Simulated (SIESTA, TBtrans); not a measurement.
# Transport through 1 layer of Nb in Pd(100), on the host's in-plane sites, first of a series

Aim: the trend of the conductance over a series that starts from 1 layer of Nb in Pd(100), on the host's in-plane sites. The current runs along the third cell vector; the first and last atoms are layers of the leads.

Calculated with SIESTA 5.4.2 and TBtrans 5.4.2; PBE, numerical atomic orbitals (DZP), PseudoDojo norm-conserving files converted to PSML; Green functions with half-infinite leads, in the first sound run; inputs show where later runs differ.

In doubt: a PseudoDojo file used here is known to give poor structures and forces, which bears on pressures, cells, forces and phonons.

### Step 1. The starting structure

The cell holds 14 atoms: 13 Pd and 1 Nb. Cell: a = 2.786 Å, b = 2.786 Å, c = 27.967 Å, α = 90.0°, β = 90.0°, γ = 90.0°. Regions: left electrode layer, 4 atoms (4 Pd); scattering region, 6 atoms (5 Pd and 1 Nb); right electrode layer, 4 atoms (4 Pd). The structure's axis is c.

Structure file:

```xyz
14
Lattice="2.7860 0.0000 0.0000 0.0000 2.7860 0.0000 0.0000 0.0000 27.9673" Properties=species:S:1:pos:R:3 pbc="T T T"
Pd    0.0000    0.0000    0.9850
Pd    1.3930    1.3930    2.9550
Pd    0.0000    0.0000    4.9250
Pd    1.3930    1.3930    6.8950
Pd    0.0000    0.0000    8.8650
Pd    1.3930    1.3930   10.8350
Nb    0.0000    0.0000   12.9987
Pd    1.3930    1.3930   15.1623
Pd    0.0000    0.0000   17.1323
Pd    1.3930    1.3930   19.1023
Pd    0.0000    0.0000   21.0723
Pd    1.3930    1.3930   23.0423
Pd    0.0000    0.0000   25.0123
Pd    1.3930    1.3930   26.9823
```

### Step 2. Bulk run of the lead

First the electrode alone: a periodic run of one principal layer, saved for the self-energies. Its Fermi level is the reference for all that follows.

The input, ELEC.fdf:

```
SystemLabel ELEC
NumberOfAtoms 4
NumberOfSpecies 2
%block ChemicalSpeciesLabel
  1 46 Pd
  2 41 Nb
%endblock ChemicalSpeciesLabel
LatticeConstant 1.0 Ang
%block LatticeVectors
  2.786001 0.000000 0.000000
  0.000000 2.786001 0.000000
  0.000000 0.000000 7.880000
%endblock LatticeVectors
AtomicCoordinatesFormat Ang
%block AtomicCoordinatesAndAtomicSpecies
  0.000000 0.000000 0.985000 1
  1.393000 1.393000 2.955000 1
  0.000000 0.000000 4.925000 1
  1.393000 1.393000 6.895000 1
%endblock AtomicCoordinatesAndAtomicSpecies
XC.Functional GGA
XC.Authors PBE
PAO.BasisSize DZP
PAO.EnergyShift 0.01 Ry
PAO.SplitNorm 0.15
Mesh.Cutoff 300 Ry
ElectronicTemperature 300 K
Spin non-polarized
MaxSCFIterations 200
SCF.MustConverge true
SCF.DM.Tolerance 0.0001
SCF.H.Tolerance 0.001 eV
SCF.Mixer.Method Pulay
SCF.Mixer.Weight 0.05
SCF.Mixer.History 10
WriteMullikenPop 1
%block kgrid.MonkhorstPack
  10 0 0 0.0
  0 10 0 0.0
  0 0 12 0.0
%endblock kgrid.MonkhorstPack
Diag.ParallelOverK true
TS.HS.Save true
TS.DE.Save true
```

Launch:

```bash
OMP_NUM_THREADS=1 mpirun -n 4 siesta ELEC.fdf > s0.lead.out
```

The program printed:

```text
[set-up: chosen lines alone; mixer, timer, moment and ruler lines and repeats of a warning are left out throughout]
                           *  WELCOME TO SIESTA  *
reinit: Reading from file ELEC.fdf
reinit: System Label: ELEC
Semicore shell(s) with  8 electrons included in the valence for Pd
Semicore shell(s) with  8 electrons included in the valence for Nb
%block PAO.Basis                 # Define Basis set
# WARNING: This information might be incomplete!
Pd                    5                    # Species label, number of l-shells
 n=4   0   1                         # n, l, Nzeta
   2.568
   1.000
 n=5   0   2                         # n, l, Nzeta
   7.504      5.540
   1.000      1.000
 n=4   1   1                         # n, l, Nzeta
   2.914
   1.000
 n=5   1   1                         # n, l, Nzeta
   7.504
   1.000
 n=4   2   2                         # n, l, Nzeta
   4.908      3.224
   1.000      1.000
Nb                    5                    # Species label, number of l-shells
 n=4   0   1                         # n, l, Nzeta
   3.051
   1.000
 n=5   0   2                         # n, l, Nzeta
   7.969      5.996
   1.000      1.000
 n=4   1   1                         # n, l, Nzeta
   3.497
   1.000
 n=5   1   1                         # n, l, Nzeta
   7.969
   1.000
 n=4   2   2                         # n, l, Nzeta
   6.142      4.248
   1.000      1.000
%endblock PAO.Basis
siesta: System type = bulk
initatomlists: Number of atoms, orbitals, and projectors:      4    76    72
redata: Spin configuration                          = none
redata: Mesh Cutoff                                 =   300.0000 Ry
redata: Max. number of SCF Iter                     =      200
Total number of electrons:    72.000000
siesta: k-grid: Number of k-points = 660
Attempting to read DM from file... Failed...
InitMesh: MESH = 30 x 30 x 90 = 81000
InitMesh: Mesh cutoff (required, used) =   300.000   320.466 Ry
[...]
iscf     Eharris(eV)        E_KS(eV)     FreeEng(eV)     dDmax    Ef(eV) dHmax(eV)
   scf:    1   -14725.057125   -14742.660327   -14742.678806  0.466434 -4.841971  2.662520
   scf:    2   -14743.026665   -14742.847388   -14742.866077  0.018898 -4.928689  2.325930
   scf:    3   -14743.662097   -14743.442503   -14743.462160  0.126323 -5.528713  0.020586
   scf:    4   -14743.442671   -14743.442655   -14743.462387  0.002523 -5.523329  0.028865
   scf:    5   -14743.442400   -14743.442531   -14743.462497  0.002480 -5.542450  0.002023
   scf:    6   -14743.442509   -14743.442523   -14743.462489  0.000555 -5.545752  0.008647
   scf:    7   -14743.442534   -14743.442532   -14743.462497  0.000511 -5.543015  0.001032
   scf:    8   -14743.442532   -14743.442532   -14743.462497  0.000015 -5.543115  0.000765
SCF Convergence by DM+H criterion
max |DM_out - DM_in|         :     0.0000151583
max |H_out - H_in|      (eV) :     0.0007646490
SCF cycle converged after 8 iterations
[...]
siesta: E_KS(eV) =           -14743.4425
[...]
Max    0.003963    constrained
[...]
siesta: Final energy (eV):
siesta:  Band Struct. =   -2363.093347
siesta:       Kinetic =    4937.401869
siesta:       Hartree =    2874.045470
siesta:         Edftu =       0.000000
siesta:       Eso     =       0.000000
siesta:    Ext. field =       0.000000
siesta:         Exch. =   -2170.449591
siesta:         Corr. =    -130.508241
siesta:     Bulk bias =       0.000000
siesta:   Exch.-corr. =   -2300.957832
siesta:  Ion-electron =  -11146.186158
siesta:       Ion-ion =   -9107.745881
siesta:       Ekinion =       0.000000
siesta: D3 dispersion =       0.000000
siesta:         Total =  -14743.442532
siesta:         Fermi =      -5.543115
[...]
WARNING: BASIS_ENTHALPY and BASIS_HARRIS_ENTHALPY files are deprecated. They will be removed in future releases.
[...]
Mulliken Atomic Populations:
Atom #   charge [q] valence [e]  Species
     1    -0.000000   18.000000  Pd
     2     0.000000   18.000000  Pd
     3    -0.000000   18.000000  Pd
     4     0.000000   18.000000  Pd
--------------------
 Total    -0.000000
[...]
Job completed
Job completed
```

Wall time 11 s (4 MPI ranks of Arm Neoverse V2, shared host); peak memory 0.73 GiB.

Numbers from this step:

| Property | Result |
| --- | --- |
| free energy | -14743.4625 eV |
| Fermi energy | -5.543 eV |
| orbitals | 76 |
| largest coupling past the next principal layer | 0 eV |

SIESTA lists orbital radii in bohr. The longest on the lead's atoms, 7.50 bohr, is 3.97 Å, so two such orbitals overlap up to 7.94 Å; the nearest atoms of layers two apart are 10.05 Å apart. The projectors of the pseudopotentials let the Hamiltonian reach a little farther than the overlap.

A principal layer may touch only the next one. The stored Hamiltonian has no element past the next layer.

### Step 3. The junction at zero bias, 14 atoms, case layers 1

This step: PBE, numerical atomic orbitals (DZP), PseudoDojo norm-conserving files converted to PSML; periodic run of the junction (SIESTA 5.4.2).

The junction runs as a periodic cell, and its Hamiltonian is saved for the transmission.

The input, DEV.fdf:

```
SystemLabel DEV
NumberOfAtoms 14
NumberOfSpecies 2
%block ChemicalSpeciesLabel
  1 46 Pd
  2 41 Nb
%endblock ChemicalSpeciesLabel
LatticeConstant 1.0 Ang
%block LatticeVectors
  2.786001 0.000000 0.000000
  0.000000 2.786001 0.000000
  0.000000 0.000000 27.967338
%endblock LatticeVectors
AtomicCoordinatesFormat Ang
%block AtomicCoordinatesAndAtomicSpecies
  0.000000 0.000000 0.985000 1
  1.393000 1.393000 2.955000 1
  0.000000 0.000000 4.925000 1
  1.393000 1.393000 6.895000 1
  0.000000 0.000000 8.865000 1
  1.393000 1.393000 10.835000 1
  0.000000 0.000000 12.998669 2
  1.393000 1.393000 15.162338 1
  0.000000 0.000000 17.132338 1
  1.393000 1.393000 19.102338 1
  0.000000 0.000000 21.072338 1
  1.393000 1.393000 23.042338 1
  0.000000 0.000000 25.012338 1
  1.393000 1.393000 26.982338 1
%endblock AtomicCoordinatesAndAtomicSpecies
XC.Functional GGA
XC.Authors PBE
PAO.BasisSize DZP
PAO.EnergyShift 0.01 Ry
PAO.SplitNorm 0.15
Mesh.Cutoff 300 Ry
ElectronicTemperature 300 K
Spin non-polarized
MaxSCFIterations 200
SCF.MustConverge true
SCF.DM.Tolerance 0.0001
SCF.H.Tolerance 0.001 eV
SCF.Mixer.Method Pulay
SCF.Mixer.Weight 0.05
SCF.Mixer.History 10
WriteMullikenPop 1
%block kgrid.MonkhorstPack
  10 0 0 0.0
  0 10 0 0.0
  0 0 2 0.0
%endblock kgrid.MonkhorstPack
%block TS.Elecs
  Left
  Right
%endblock TS.Elecs
%block TS.Elec.Left
  HS ELEC.TSHS
  DM-init bulk
  chemical-potential Left
  semi-inf-direction -A3
  electrode-position 1
  bulk true
  Eta 0.0001 eV
  Out-of-core true
  tbt.Out-of-core false
%endblock TS.Elec.Left
%block TS.Elec.Right
  HS ELEC.TSHS
  DM-init bulk
  chemical-potential Right
  semi-inf-direction +A3
  electrode-position end -1
  bulk true
  Eta 0.0001 eV
  Out-of-core true
  tbt.Out-of-core false
%endblock TS.Elec.Right
%block TS.ChemPots
  Left
  Right
%endblock TS.ChemPots
%block TS.ChemPot.Left
  mu V/2
  contour.eq
    begin
      C-Left
      T-Left
    end
%endblock TS.ChemPot.Left
%block TS.Contour.C-Left
  part circle
  from -110.0 eV + V/2 to -10 kT + V/2
  points 40
  method g-legendre
%endblock TS.Contour.C-Left
%block TS.Contour.T-Left
  part tail
  from prev to inf
  points 10
  method g-fermi
%endblock TS.Contour.T-Left
%block TS.ChemPot.Right
  mu -V/2
  contour.eq
    begin
      C-Right
      T-Right
    end
%endblock TS.ChemPot.Right
%block TS.Contour.C-Right
  part circle
  from -110.0 eV - V/2 to -10 kT - V/2
  points 40
  method g-legendre
%endblock TS.Contour.C-Right
%block TS.Contour.T-Right
  part tail
  from prev to inf
  points 10
  method g-fermi
%endblock TS.Contour.T-Right
TS.Elecs.Neglect.Principal true
TS.Contours.Eq.Pole 2.5 eV
%block TS.Contours.nEq
  neq
%endblock TS.Contours.nEq
%block TS.Contour.nEq.neq
  part line
  from -|V|/2 - 5 kT to |V|/2 + 5 kT
  delta 0.02 eV
  method mid-rule
%endblock TS.Contour.nEq.neq
Diag.ParallelOverK true
SaveElectrostaticPotential true
DM.UseSaveDM true
SolutionMethod diagon
TS.HS.Save true
```

Launch:

```bash
OMP_NUM_THREADS=1 mpirun -n 4 siesta DEV.fdf > s0.scf0.out
```

The program printed:

```text
[set-up: chosen lines alone; mixer, timer, moment and ruler lines and repeats of a warning are left out throughout]
                           *  WELCOME TO SIESTA  *
reinit: Reading from file DEV.fdf
reinit: System Label: DEV
Semicore shell(s) with  8 electrons included in the valence for Pd
Semicore shell(s) with  8 electrons included in the valence for Nb
# WARNING: This information might be incomplete!
siesta: System type = bulk
initatomlists: Number of atoms, orbitals, and projectors:     14   266   252
redata: Spin configuration                          = none
redata: Mesh Cutoff                                 =   300.0000 Ry
redata: Max. number of SCF Iter                     =      200
Total number of electrons:   247.000000
siesta: k-grid: Number of k-points = 116
Attempting to read DM from file... Failed...
InitMesh: MESH = 30 x 30 x 300 = 270000
InitMesh: Mesh cutoff (required, used) =   300.000   318.011 Ry
[...]
iscf     Eharris(eV)        E_KS(eV)     FreeEng(eV)     dDmax    Ef(eV) dHmax(eV)
   scf:    1   -48769.018872   -49349.832283   -49349.871357  0.646556 -4.705740167.311305
   scf:    2   -10427.324159   -37547.185312   -37547.215107  3.833656 -2.487315937.979985
   scf:    3   -49025.255457   -49374.049275   -49374.085880  2.957258 -4.273691 66.075821
   scf:    4   -49570.399530   -49591.792218   -49591.853517  0.521764 -4.651569 32.588973
   scf:    5   -49261.842074   -49517.194358   -49517.249263  0.183644 -4.808771 72.800725
   scf:    6   -49609.197526   -49573.002522   -49573.059176  0.072213 -4.808661 47.070682
   scf:    7   -49603.376757   -49608.545744   -49608.603625  0.100194 -4.783858  4.940902
   scf:    8   -49588.895108   -49602.007537   -49602.068241  0.054015 -4.926239 24.480630
   scf:    9   -49605.568977   -49604.057579   -49604.117976  0.014460 -4.954577 20.644616
   scf:   10   -49207.444085   -49493.862486   -49493.913123  0.231471 -5.259859 85.580805
   scf:   11   -49610.865518   -49558.886096   -49558.942950  0.052760 -5.271829 57.362986
   scf:   12   -49389.260971   -49567.814633   -49567.885095  0.103676 -5.254534 57.093454
   scf:   13   -49600.581130   -49610.260768   -49610.320570  0.131886 -5.321443  7.735786
   scf:   14   -49611.252464   -49610.992398   -49611.052576  0.015107 -5.322080  1.931580
   scf:   15   -49610.895652   -49611.004699   -49611.065184  0.005610 -5.322492  1.663632
   scf:   16   -49611.055432   -49611.038923   -49611.099522  0.006343 -5.323480  1.105938
   scf:   17   -49611.025488   -49611.045981   -49611.106799  0.017459 -5.324224  0.813646
   scf:   18   -49611.050214   -49611.052277   -49611.113113  0.005198 -5.326896  0.417655
   scf:   19   -49611.059969   -49611.057514   -49611.118507  0.010565 -5.325819  0.172414
   scf:   20   -49611.052206   -49611.057041   -49611.118244  0.014988 -5.322841  0.364808
   scf:   21   -49611.059192   -49611.059086   -49611.120352  0.001176 -5.323847  0.336790
   scf:   22   -49611.059972   -49611.059989   -49611.121359  0.001042 -5.324721  0.028926
   scf:   23   -49611.059853   -49611.059939   -49611.121392  0.002138 -5.327012  0.059159
   scf:   24   -49611.059832   -49611.059902   -49611.121437  0.001478 -5.329342  0.012365
   scf:   25   -49611.059872   -49611.059888   -49611.121450  0.000343 -5.329890  0.008321
   scf:   26   -49611.059838   -49611.059863   -49611.121463  0.000306 -5.330455  0.007762
   scf:   27   -49611.059818   -49611.059842   -49611.121473  0.000362 -5.330598  0.004040
   scf:   28   -49611.059815   -49611.059829   -49611.121474  0.000108 -5.330815  0.005315
   scf:   29   -49611.059819   -49611.059824   -49611.121475  0.000053 -5.330847  0.003629
   scf:   30   -49611.059817   -49611.059821   -49611.121476  0.000122 -5.331020  0.001886
   scf:   31   -49611.059817   -49611.059819   -49611.121476  0.000018 -5.331045  0.004958
   scf:   32   -49611.059815   -49611.059817   -49611.121476  0.000076 -5.331168  0.001662
   scf:   33   -49611.059814   -49611.059816   -49611.121476  0.000090 -5.331288  0.001181
   scf:   34   -49611.059816   -49611.059816   -49611.121476  0.000028 -5.331314  0.000677
SCF Convergence by DM+H criterion
max |DM_out - DM_in|         :     0.0000283149
max |H_out - H_in|      (eV) :     0.0006774134
SCF cycle converged after 34 iterations
[...]
siesta: E_KS(eV) =           -49611.0598
[...]
Max    1.132610    constrained
[...]
siesta: Final energy (eV):
siesta:  Band Struct. =   -8023.286300
siesta:       Kinetic =   16532.791525
siesta:       Hartree =   11254.157285
siesta:         Edftu =       0.000000
siesta:       Eso     =       0.000000
siesta:    Ext. field =       0.000000
siesta:         Exch. =   -7383.404428
siesta:         Corr. =    -449.002300
siesta:     Bulk bias =       0.000000
siesta:   Exch.-corr. =   -7832.406728
siesta:  Ion-electron =  -40614.131782
siesta:       Ion-ion =  -28951.470116
siesta:       Ekinion =       0.000000
siesta: D3 dispersion =       0.000000
siesta:         Total =  -49611.059816
siesta:         Fermi =      -5.331314
siesta: Atomic forces (eV/Ang):
siesta:      1   -0.000002   -0.000002    0.021333
siesta:      2    0.000002    0.000002   -0.006655
siesta:      3   -0.000002   -0.000002   -0.013363
siesta:      4    0.000002    0.000002   -0.082568
siesta:      5   -0.000002   -0.000002   -0.151832
siesta:      6    0.000002    0.000002    1.132610
siesta:      7   -0.000001   -0.000001   -0.002579
siesta:      8    0.000001    0.000001   -1.130684
siesta:      9   -0.000002   -0.000002    0.155281
siesta:     10    0.000001    0.000001    0.081031
siesta:     11   -0.000002   -0.000002    0.015582
siesta:     12    0.000002    0.000002    0.006518
siesta:     13   -0.000002   -0.000002   -0.024666
siesta:     14    0.000002    0.000002    0.001534
siesta: ----------------------------------------
siesta:    Tot   -0.000003   -0.000003    0.001542
[...]
WARNING: BASIS_ENTHALPY and BASIS_HARRIS_ENTHALPY files are deprecated. They will be removed in future releases.
[...]
Mulliken Atomic Populations:
Atom #   charge [q] valence [e]  Species
     1    -0.000745   18.000745  Pd
     2     0.001290   17.998710  Pd
     3    -0.000381   18.000381  Pd
     4     0.001305   17.998695  Pd
     5    -0.035519   18.035519  Pd
     6    -0.022988   18.022988  Pd
     7     0.114313   12.885687  Nb
     8    -0.023049   18.023049  Pd
     9    -0.035604   18.035604  Pd
    10     0.001399   17.998601  Pd
    11    -0.000483   18.000483  Pd
    12     0.001626   17.998374  Pd
    13    -0.000508   18.000508  Pd
    14    -0.000657   18.000657  Pd
--------------------
 Total    -0.000000
[...]
Job completed
Job completed
```

Run time: 1.7 min. Hardware: 4 MPI ranks; peak memory 0.96 GiB.

This step gave:

```yaml
free_energy: -49611.1215 eV
fermi_energy: -5.331 eV
orbitals: 266
lead_step: 0.001781 eV
```

This run is periodic; the leads' self-energies come in only at the next step. Counted from each run's Fermi level, the end layer's on-site energies lie 0.0018 eV from those of the bulk electrode, a small step on average. The largest force on an atom between the electrode layers is 1.1 eV/Å, so this geometry lies well off its minimum at this level.

(Part 1 of 3 ends here.)

[Logs are printed without paths, hosts, clocks, repeated set-up lines and the standing remarks that a program may print on its own settings, such as how far it seeks lower states.]

[Hosts, paths, dates, database ids (printed as entryN), source tags and the programs' standing remarks are cut or masked in the printed files.]

[The hand estimate by Mott's formula is printed only where it lies within 25 % of the full integral.]
